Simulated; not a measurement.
# The perfect GaP wire along [110], 8 atoms a period, H-terminated

Aim: is the GaP wire along [110], 8 atoms a period, H-terminated a metal or a semiconductor?

Main program and level: unnamed code; DFT PBE, plane waves, PAW; relaxation of a wire's period, in the first sound run; inputs show where later runs differ.

## (1) The structure

The cell holds 16 atoms: 8 H, 4 Ga and 4 P. Its edges and angles: a = 15.425 Å, b = 13.276 Å, c = 3.896 Å, α = 90.0°, β = 90.0°, γ = 90.0°. Vacuum lies along a and b. The structure's axis is c.

## (2) Relaxation of atoms and period

Band widths follow the bond lengths, so the wire is relaxed first. The atoms and the third cell vector are free; the box across stays fixed as vacuum. A Fermi-Dirac smearing is set since the result may be a metal. The pressure printed is a third of the stress's trace over the whole box, vacuum included; only the stress along the axis is relaxed.

The input, input.yaml:

```yaml
crystal:
  lattice:
    - [15.425, 0.0, 0.0]
    - [0.0, 13.276, 0.0]
    - [0.0, 0.0, 3.8961583643]
  atoms:
    - { symbol: H, position: [0.220421394, 0.402838143, 0.0] }
    - { symbol: Ga, position: [0.279560028, 0.50001083, 0.0] }
    - { symbol: P, position: [0.547469266, 0.353273923, 0.0] }
    - { symbol: H, position: [0.600993472, 0.26532649, 0.0] }
    - { symbol: Ga, position: [0.636772345, 0.50001083, 0.0] }
    - { symbol: P, position: [0.368863107, 0.50001083, 0.5] }
    - { symbol: H, position: [0.399027553, 0.256101235, 0.5] }
    - { symbol: H, position: [0.399027553, 0.743920425, 0.5] }
    - { symbol: Ga, position: [0.458166186, 0.353273923, 0.5] }
    - { symbol: Ga, position: [0.458166186, 0.646747737, 0.5] }
    - { symbol: P, position: [0.726075425, 0.50001083, 0.5] }
    - { symbol: H, position: [0.779599631, 0.412063398, 0.5] }
    - { symbol: H, position: [0.779599631, 0.587958262, 0.5] }
    - { symbol: H, position: [0.220421394, 0.597183517, 0.0] }
    - { symbol: P, position: [0.547469266, 0.646747737, 0.0] }
    - { symbol: H, position: [0.600993472, 0.73469517, 0.0] }
kpoints:
  mp_grid: { grid: [1, 1, 21] }
scf:
  occupations: { method: fermi_dirac, width: 0.05 }
hamiltonian:
  xc: pbe
relax:
  cell: { fix: [a, b, alpha, beta, gamma] }
  max_steps: 45
  f_tol: 0.03
```

On the command line:

```sh
$ dft run input.yaml --threads 4 --pin off --max-ram 16384MiB --backend cpu --events-out ev --progress --plain --runs-dir out
```

Numbers of over 12 decimals in the logs are rounded to 6 here.

Output:

```text
Engine: dft, aarch64-unknown-linux-gnu
Pseudopotentials: kind: paw
Pseudopotential: H, paw, valence charge 1, recommended cutoff 420 eV (normal), H.paw
Pseudopotential: Ga, paw, valence charge 13, recommended cutoff 420 eV (normal), Ga.paw
Pseudopotential: P, paw, valence charge 5, recommended cutoff 420 eV (normal), P.paw
Functional definition: PBE
  parameter kappa = 0.804
  parameter beta = 0.066725
  exchange = pbe_x(kappa = kappa, mu = beta*pi^2/3)
  correlation = pbe_c(beta = beta)
Crystal: 16 atoms, lattice volume = 797.864 Å³
Basis set: ecut = 420 eV, 15647 PW (Γ), exchange–correlation on 216×180×54 points (8 copies of the dense FFT grid, shifted against one another)
Bands: 56, of which v1, the nominal top of the filled ones, is band 40 counted from 1 (39 counted from 0)
Symmetry: 4 space group operations
Space group: Pmm2 (ITA 25), of the structure as read, at distance tolerance 9.3e-5 Å
k-points: 11 of 21
Non-local potential: H, projectors of the file, l = 0: 2, l = 1: 1
Non-local potential: Ga, projectors of the file, l = 0: 2, l = 1: 2, l = 2: 3, l = 3: 1
Non-local potential: P, projectors of the file, l = 0: 2, l = 1: 2, l = 2: 2
PAW form: soft (Blöchl's): semilocal exchange-correlation on the pseudo side does not see the compensation charge
PAW one-centre angular grid: H, 110 points (default); XC on 64 Gauss nodes
PAW one-centre angular grid: Ga, 590 points (default); XC on 64 Gauss nodes
PAW one-centre angular grid: P, 110 points (default); XC on 64 Gauss nodes
Initial density: superposition of atomic densities (neutral atoms: chi_scale 0, normalization atom), corrected by the library's trained network
Initial wavefunctions: pseudopotential atomic-orbital guess
Functional: x = pbe(κ = 0.804, μ = 0.219515), c = pbe(β = 0.066725)
SCF iter   1: F=—  HF=-18282.739104 eV  |F-HF|=—  |Δ(HF+E_count)|=         —  Δρ=3.23e-3  dr2=9.55e-1  ethr=1.77e-3  ⟨swp⟩=11.5  Hψ=3696  notcnv=0  defer=9
preconditioner: auto → Resta (q_TF=auto, 1.860 Å⁻¹)  ε∞=1.7  [insulator: Δε(μ)=2.648 eV  Ē_g=13.857 eV  σ=0.050 eV  W_gap=1.00  n_scr=72 (ndim 8)  ℏωp=11.8 eV  f_vac=0.646  D(μ)=0.00/eV (n_scr^D=0)  ε∞_Penn≈1.7  vacuum switching on, ρ_ref=1.4e-2 e/Å³]
SCF iter   2: F=—  HF=-18282.483485 eV  |F-HF|=—  |Δ(HF+E_count)|=   2.56e-1  Δρ=2.52e-3  dr2=1.53e-1  ethr=1.19e-3  ⟨swp⟩=3.6  Hψ=882  notcnv=0  defer=122
SCF iter   3: F=—  HF=-18282.454816 eV  |F-HF|=—  |Δ(HF+E_count)|=   2.87e-2  Δρ=8.64e-4  dr2=1.09e-2  ethr=1.91e-4  ⟨swp⟩=3.4  Hψ=949  notcnv=0  defer=113
SCF iter   4: F=—  HF=-18282.455376 eV  |F-HF|=—  |Δ(HF+E_count)|=   5.60e-4  Δρ=3.38e-4  dr2=1.33e-3  ethr=1.37e-5  ⟨swp⟩=2.0  Hψ=736  notcnv=0  defer=113
SCF iter   5: F=—  HF=-18282.455804 eV  |F-HF|=—  |Δ(HF+E_count)|=   4.28e-4  Δρ=1.12e-4  dr2=1.44e-4  ethr=1.67e-6  ⟨swp⟩=2.0  Hψ=962  notcnv=0  defer=113
SCF iter   6: F=—  HF=-18282.455810 eV  |F-HF|=—  |Δ(HF+E_count)|=   5.77e-6  Δρ=3.99e-5  dr2=1.89e-5  ethr=1.79e-7  ⟨swp⟩=2.5  Hψ=964  notcnv=0  defer=113
SCF iter   7: F=—  HF=-18282.455763 eV  |F-HF|=—  |Δ(HF+E_count)|=   4.71e-5  Δρ=1.32e-5  dr2=1.54e-6  ethr=2.36e-8  ⟨swp⟩=3.0  Hψ=1157  notcnv=0  defer=113
SCF iter   8: F=—  HF=-18282.455764 eV  |F-HF|=—  |Δ(HF+E_count)|=   1.19e-6  Δρ=5.21e-6  dr2=2.17e-7  ethr=1.93e-9  ⟨swp⟩=2.0  Hψ=943  notcnv=0  defer=113
SCF iter   9: F=-18282.455764 eV  HF=-18282.455764 eV  |F-HF|=2.46e-8  |Δ(HF+E_count)|=   2.45e-7  Δρ=1.58e-6  dr2=1.76e-8  ethr=1.25e-10  ⟨swp⟩=5.0  Hψ=2103  notcnv=0
SCF 1 converged in 9 iterations: F = -18282.455764 eV  dr2 = 1.76e-8
  greatest PAW one-centre occupation: 0.994 electrons in one spin orbital (limit 2), on the Ga atom at site 4 (counted from 0), in its partial waves of l = 2
relax step   1: F+E_penalty+E_count = -18282.45576432 eV  Δ(F+E_penalty+E_count) = +0.000e0 eV  max|allowed force component| = 1.044e0 eV/Å  Δτ_max = 0.0000 Å  P = -0.104 GPa  Ω = 797.864 Å³  fix = [a, b, alpha, beta, gamma]  reactions: a -0.215, b -0.671 GPa  (9 SCF iters, dr2 threshold 1.00e-7 eV, accepted)
Crystal: 16 atoms, lattice volume = 801.413 Å³
Basis set: ecut = 420 eV, 15727 PW (Γ), exchange–correlation on 216×180×54 points (8 copies of the dense FFT grid, shifted against one another)
Initial density: handed on by an earlier stage of this run
Initial wavefunctions: those handed on with the density
iter 1 solved again at ethr=6.08e-4 eV; its pass at ethr=3.10e-3 eV (dr2=4.86e-1 eV) is discarded
SCF iter   1: F=—  HF=-18282.802776 eV  |F-HF|=—  |Δ(HF+E_count)|=         —  Δρ=9.07e-3  dr2=4.93e-1  ethr=6.08e-4  ⟨swp⟩=3.5  Hψ=3232  notcnv=0
preconditioner: auto → Resta (q_TF=auto, 1.858 Å⁻¹)  ε∞=1.7  [insulator: Δε(μ)=1.442 eV  Ē_g=13.629 eV  σ=0.050 eV  W_gap=1.00  n_scr=72 (ndim 8)  ℏωp=11.7 eV  f_vac=0.651  D(μ)=0.00/eV (n_scr^D=0)  ε∞_Penn≈1.7  vacuum switching on, ρ_ref=1.3e-2 e/Å³]
SCF iter   2: F=—  HF=-18282.703669 eV  |F-HF|=—  |Δ(HF+E_count)|=   9.91e-2  Δρ=4.43e-3  dr2=8.81e-2  ethr=6.08e-4  ⟨swp⟩=4.1  Hψ=1131  notcnv=0
SCF iter   3: F=—  HF=-18282.700927 eV  |F-HF|=—  |Δ(HF+E_count)|=   2.74e-3  Δρ=1.17e-3  dr2=2.83e-2  ethr=1.10e-4  ⟨swp⟩=3.3  Hψ=1056  notcnv=0  defer=95
SCF iter   4: F=—  HF=-18282.695556 eV  |F-HF|=—  |Δ(HF+E_count)|=   5.37e-3  Δρ=3.59e-4  dr2=8.87e-4  ethr=3.53e-5  ⟨swp⟩=2.5  Hψ=735  notcnv=0  defer=95
SCF iter   5: F=—  HF=-18282.695649 eV  |F-HF|=—  |Δ(HF+E_count)|=   9.32e-5  Δρ=9.47e-5  dr2=9.37e-5  ethr=1.11e-6  ⟨swp⟩=2.0  Hψ=1054  notcnv=0  defer=95
SCF iter   6: F=—  HF=-18282.695636 eV  |F-HF|=—  |Δ(HF+E_count)|=   1.27e-5  Δρ=3.30e-5  dr2=9.93e-6  ethr=1.17e-7  ⟨swp⟩=2.0  Hψ=961  notcnv=0  defer=95
SCF iter   7: F=-18282.695639 eV  HF=-18282.695638 eV  |F-HF|=2.67e-7  |Δ(HF+E_count)|=   2.14e-6  Δρ=9.13e-6  dr2=6.78e-7  ethr=2.00e-9  ⟨swp⟩=5.5  Hψ=2121  notcnv=0
SCF 2 converged in 7 iterations: F = -18282.695639 eV  dr2 = 6.78e-7
  greatest PAW one-centre occupation: 0.995 electrons in one spin orbital (limit 2), on the Ga atom at site 9 (counted from 0), in its partial waves of l = 2
relax step   2: F+E_penalty+E_count = -18282.69563874 eV  Δ(F+E_penalty+E_count) = -2.399e-1 eV  max|allowed force component| = 5.946e-1 eV/Å  Δτ_max = 0.1965 Å  P = -0.109 GPa  Ω = 801.413 Å³  energy of the carried Pulay correction = -5.950e-4 eV  fix = [a, b, alpha, beta, gamma]  reactions: a -0.233, b -0.500 GPa  (7 SCF iters, dr2 threshold 1.60e-6 eV, accepted)
Crystal: 16 atoms, lattice volume = 806.454 Å³
Basis set: ecut = 420 eV, 15795 PW (Γ), exchange–correlation on 216×180×54 points (8 copies of the dense FFT grid, shifted against one another)
iter 1 solved again at ethr=8.08e-5 eV; its pass at ethr=3.10e-3 eV (dr2=6.46e-2 eV) is discarded
SCF iter   1: F=—  HF=-18282.787914 eV  |F-HF|=—  |Δ(HF+E_count)|=         —  Δρ=3.61e-3  dr2=6.72e-2  ethr=8.08e-5  ⟨swp⟩=3.2  Hψ=2833  notcnv=0
preconditioner: auto → Resta (q_TF=auto, 1.856 Å⁻¹)  ε∞=1.7  [insulator: Δε(μ)=1.481 eV  Ē_g=13.725 eV  σ=0.050 eV  W_gap=1.00  n_scr=84 (ndim 8)  ℏωp=11.7 eV  f_vac=0.652  D(μ)=0.00/eV (n_scr^D=0)  ε∞_Penn≈1.7  vacuum switching on, ρ_ref=1.4e-2 e/Å³]
SCF iter   2: F=—  HF=-18282.775482 eV  |F-HF|=—  |Δ(HF+E_count)|=   1.24e-2  Δρ=1.70e-3  dr2=1.22e-2  ethr=8.08e-5  ⟨swp⟩=3.2  Hψ=956  notcnv=0
SCF iter   3: F=—  HF=-18282.774784 eV  |F-HF|=—  |Δ(HF+E_count)|=   6.98e-4  Δρ=4.66e-4  dr2=3.65e-3  ethr=1.53e-5  ⟨swp⟩=3.3  Hψ=1095  notcnv=0
SCF iter   4: F=—  HF=-18282.773981 eV  |F-HF|=—  |Δ(HF+E_count)|=   8.03e-4  Δρ=1.03e-4  dr2=9.50e-5  ethr=4.57e-6  ⟨swp⟩=3.0  Hψ=1037  notcnv=0
SCF iter   5: F=—  HF=-18282.773917 eV  |F-HF|=—  |Δ(HF+E_count)|=   6.39e-5  Δρ=3.25e-5  dr2=1.10e-5  ethr=1.19e-7  ⟨swp⟩=2.0  Hψ=1137  notcnv=0  defer=3
SCF iter   6: F=-18282.773917 eV  HF=-18282.773917 eV  |F-HF|=3.60e-7  |Δ(HF+E_count)|=   2.07e-7  Δρ=1.03e-5  dr2=9.21e-7  ethr=2.00e-9  ⟨swp⟩=5.4  Hψ=2373  notcnv=0
SCF 3 converged in 6 iterations: F = -18282.773917 eV  dr2 = 9.21e-7
  greatest PAW one-centre occupation: 0.995 electrons in one spin orbital (limit 2), on the Ga atom at site 8 (counted from 0), in its partial waves of l = 2
relax step   3: F+E_penalty+E_count = -18282.77391690 eV  Δ(F+E_penalty+E_count) = -7.828e-2 eV  max|allowed force component| = 1.231e-1 eV/Å  Δτ_max = 0.0769 Å  P = +0.003 GPa  Ω = 806.454 Å³  energy of the carried Pulay correction = -1.436e-3 eV  fix = [a, b, alpha, beta, gamma]  reactions: a -0.056, b -0.075 GPa  (6 SCF iters, dr2 threshold 1.60e-6 eV, accepted)
[...]
relax step   4: F+E_penalty+E_count = -18282.77666881 eV  Δ(F+E_penalty+E_count) = -2.752e-3 eV  max|allowed force component| = 1.677e-2 eV/Å  Δτ_max = 0.0118 Å  P = -0.001 GPa  Ω = 808.884 Å³  energy of the carried Pulay correction = -1.839e-3 eV  fix = [a, b, alpha, beta, gamma]  reactions: a -0.056, b +0.019 GPa  (5 SCF iters, dr2 threshold 9.47e-7 eV, accepted)
Initial wavefunctions: pseudopotential atomic-orbital guess (no wavefunctions were taken with the density)
iter 1 solved again at ethr=3.25e-6 eV; its pass at ethr=3.10e-3 eV (dr2=2.60e-3 eV) is discarded
SCF iter   1: F=—  HF=-18282.768281 eV  |F-HF|=—  |Δ(HF+E_count)|=         —  Δρ=1.34e-4  dr2=3.69e-6  ethr=3.25e-6  ⟨swp⟩=4.2  Hψ=4945  notcnv=0
eigensolver tolerance schedule: the retry pair's looser diagonalisation over-reported the residual by 704.39 of it (diagonalisation noise at 2.84 of the residual, at the tolerance the schedule requests for it); recorded, not acted on — ethr = c·dr2/N_el stays at c = 1.0e-1
preconditioner: auto → Resta (q_TF=auto, 1.855 Å⁻¹)  ε∞=1.7  [insulator: Δε(μ)=1.628 eV  Ē_g=13.714 eV  σ=0.050 eV  W_gap=1.00  n_scr=84 (ndim 8)  ℏωp=11.7 eV  f_vac=0.652  D(μ)=0.00/eV (n_scr^D=0)  ε∞_Penn≈1.7  vacuum switching on, ρ_ref=1.4e-2 e/Å³]
SCF iter   2: F=—  HF=-18282.775226 eV  |F-HF|=—  |Δ(HF+E_count)|=   6.94e-3  Δρ=6.76e-5  dr2=1.17e-6  ethr=4.61e-9  ⟨swp⟩=3.0  Hψ=1450  notcnv=0
SCF iter   3: F=—  HF=-18282.778426 eV  |F-HF|=—  |Δ(HF+E_count)|=   3.20e-3  Δρ=1.59e-5  dr2=2.46e-7  ethr=1.46e-9  ⟨swp⟩=3.3  Hψ=1289  notcnv=0
SCF iter   4: F=—  HF=-18282.778748 eV  |F-HF|=—  |Δ(HF+E_count)|=   3.22e-4  Δρ=1.35e-6  dr2=2.16e-8  ethr=3.07e-10  ⟨swp⟩=2.5  Hψ=1154  notcnv=0
SCF iter   5: F=—  HF=-18282.778750 eV  |F-HF|=—  |Δ(HF+E_count)|=   1.71e-6  Δρ=6.39e-7  dr2=4.80e-9  ethr=2.70e-11  ⟨swp⟩=2.0  Hψ=784  notcnv=0
SCF iter   6: F=—  HF=-18282.778750 eV  |F-HF|=—  |Δ(HF+E_count)|=   9.54e-7  Δρ=2.28e-7  dr2=1.77e-9  ethr=6.00e-12  ⟨swp⟩=2.4  Hψ=908  notcnv=0
SCF iter   7: F=-18282.778751 eV  HF=-18282.778751 eV  |F-HF|=6.26e-9  |Δ(HF+E_count)|=   2.79e-8  Δρ=6.86e-8  dr2=5.57e-11  ethr=1.00e-12  ⟨swp⟩=4.0  Hψ=2537  notcnv=0
SCF 5 converged in 7 iterations: F = -18282.778751 eV  dr2 = 5.57e-11
relax step   5: F+E_penalty+E_count = -18282.77875051 eV  Δ(F+E_penalty+E_count) = -2.082e-3 eV  max|allowed force component| = 1.696e-2 eV/Å  Δτ_max = 0.0000 Å  P = +0.001 GPa  Ω = 808.884 Å³  fix = [a, b, alpha, beta, gamma]  reactions: a -0.054, b +0.019 GPa  stress off target by 3.83e-2 GPa on what of the cell is left free  SCF on the basis re-selected at this cell (its energy is not comparable with the rows above)  (7 SCF iters)
basis re-selected at this cell: Δ(F+E_penalty+E_count) = -2.082e-3 eV, ΔP = +0.002 GPa vs the last step (what re-selecting the basis moved, of the pressure what is left beyond the Pulay correction that the steps carried, after the strain that the cell walked since its last selection, with what the two solves' SCF thresholds leave and, on support functions, any second-order correction that the steps lacked; it is no m [...]
SCF converged after 7 iterations
Free energy (F): -18282.778751 eV
Harris-Foulkes:  -18282.778751 eV  (|F-HF|=6.26e-9)
Internal energy: -18282.778750 eV  (E = F + TS)
E sigma→0 (E₀):  -18282.778751 eV
Entropy (-TS):   -0.000000 eV (-0.000 meV/atom)
Fermi energy:    -1.586659 eV
--- Per-component energies (eV) ---
  E_band       = -950.114047
  E_kinetic    = 845.949627
  E_local      = -27435.442472  (includes V_loc(G=0)·N_el)
  E_nonlocal   = 1845.143588
  E_hartree    = 13016.738482
  E_xc         = -590.398818
  E_vxc        = -562.212920  (∫ρ·V_xc dr)
  E_paw        = -10235.220232  (= ΣΔE_a)
  E_vpaw       = -1677.018761  (= ΣTr[D̂ρ^β])
  E_aug_tail   = -0.010042  (compensation charges beyond the density's cutoff)
  E_ewald      = 4270.461117
  E_smearing   = -0.000000  (= −TS)
  E_closure    = 0.000000  (closes the sum)
  Σ components = -18282.778751   (vs F -18282.778751, Δ=0.00e0)
--- Forces (eV/Å), atoms counted from 1 ---
  atom   1  H      0.00858347     0.00302411     0.00000000
  atom   2  Ga    -0.01696404     0.00000000     0.00000000
  atom   3  P     -0.00127207    -0.00358922     0.00000000
  atom   4  H     -0.00892007     0.00240017     0.00000000
  atom   5  Ga     0.00995824     0.00000000     0.00000000
  atom   6  P     -0.00418262     0.00000000     0.00000000
  atom   7  H      0.00569707    -0.01106168     0.00000000
  atom   8  H      0.00569707     0.01106168     0.00000000
  atom   9  Ga    -0.00343071     0.00981956     0.00000000
  atom  10  Ga    -0.00343071    -0.00981956     0.00000000
  atom  11  P      0.00658019     0.00000000     0.00000000
  atom  12  H      0.00164910     0.00093017     0.00000000
  atom  13  H      0.00164910    -0.00093017     0.00000000
  atom  14  H      0.00858347    -0.00302411     0.00000000
  atom  15  P     -0.00127207     0.00358922     0.00000000
  atom  16  H     -0.00892007    -0.00240017     0.00000000
  max |Σ_I F_I| component: 5.35e-6 eV/Å
--- Stress (GPa, compression-positive) ---
       -0.054173       0.000000       0.000000
        0.000000       0.018863       0.000000
        0.000000       0.000000       0.038325
  P = ⅓ Tr σ = 0.0010 GPa (0.010 kbar)
--- Relaxed structure (4 steps of the walk, 4 accepted, 1 SCFs on fresh bases) ---
  F+E_penalty+E_count = -18282.77875051 eV   max|allowed force component| = 1.696e-2 eV/Å   (the final SCF, on the basis selected at the relaxed cell)
  cell:  # Å, volume = 808.8842 Å³
    - [15.425, 0.0, 0.0]
    - [0.0, 13.276, 0.0]
    - [0.0, 0.0, 3.949971]
  atoms:
    - { symbol: H, position: [0.228005, 0.396283, 0.0] }
    - { symbol: Ga, position: [0.276642, 0.50001083, 0.0] }
    - { symbol: P, position: [0.543731, 0.357506, 0.0] }
    - { symbol: H, position: [0.602976, 0.274972, 0.0] }
    - { symbol: Ga, position: [0.631194, 0.50001083, 0.0] }
    - { symbol: P, position: [0.369393, 0.50001083, 0.500000] }
    - { symbol: H, position: [0.405232, 0.248055, 0.500000] }
    - { symbol: H, position: [0.405232, 0.751967, 0.500000] }
    - { symbol: Ga, position: [0.451538, 0.352583, 0.500000] }
    - { symbol: Ga, position: [0.451538, 0.647439, 0.500000] }
    - { symbol: P, position: [0.720978, 0.50001083, 0.500000] }
    - { symbol: H, position: [0.780728, 0.418553, 0.500000] }
    - { symbol: H, position: [0.780728, 0.581469, 0.500000] }
    - { symbol: H, position: [0.228005, 0.603738, 0.0] }
    - { symbol: P, position: [0.543731, 0.642516, 0.0] }
    - { symbol: H, position: [0.602976, 0.725050, 0.0] }
```

The job ended after 64 s (4 threads of Arm Neoverse V1, shared host; peak memory 1.4 GiB).

Relaxation path:

| step | energy less that of the first step (eV) | largest force component (eV/Å) | pressure (GPa) | volume (Å³) |
| --- | --- | --- | --- | --- |
| 1 | 0.0000 | 1.0441 | -0.10 | 797.86 |
| 2 | -0.2399 | 0.5946 | -0.11 | 801.41 |
| 3 | -0.3182 | 0.1231 | 0.00 | 806.45 |
| 4 | -0.3209 | 0.0168 | 0.00 | 808.88 |
| 5* | -0.3230 | 0.0170 | 0.00 | 808.88 |

Relaxation steps marked * repeat the geometry before them on a plane-wave basis chosen anew for their cell, so energy and pressure can jump there.

The run keeps the 4 symmetry operations that it works with, so distortions that break them were not tested.

```
cell as run  before  after  change
      c (Å)   3.896  3.950  +1.4 %
```

The atoms that moved most (Å, along periodic axes as changes of fractional coordinates times the final cell, across vacuum about the mean position):

```
atom      dx      dy     dz  length
 H14   0.117   0.087  0.000   0.146
  H1   0.117  -0.087  0.000   0.146
  H7   0.096  -0.107  0.000   0.143
  H8   0.096   0.107  0.000   0.143
 H16   0.031  -0.128  0.000   0.132
  H4   0.031   0.128  0.000   0.132
 Ga9  -0.102  -0.009  0.000   0.103
Ga10  -0.102   0.009  0.000   0.103
```

This step gave:

```
cell length along the wire : 3.950 Å
```

The cell's length comes to 3.950 Å with spin left out.

(Continued in part 2 of 3.)

[Logs are printed without paths, hosts, clocks, repeated set-up lines and the standing remarks that a program may print on its own settings, such as how far it seeks lower states.]

[Hosts, paths, dates, database ids (printed as entryN), source tags and the programs' standing remarks are cut or masked in the printed files.]
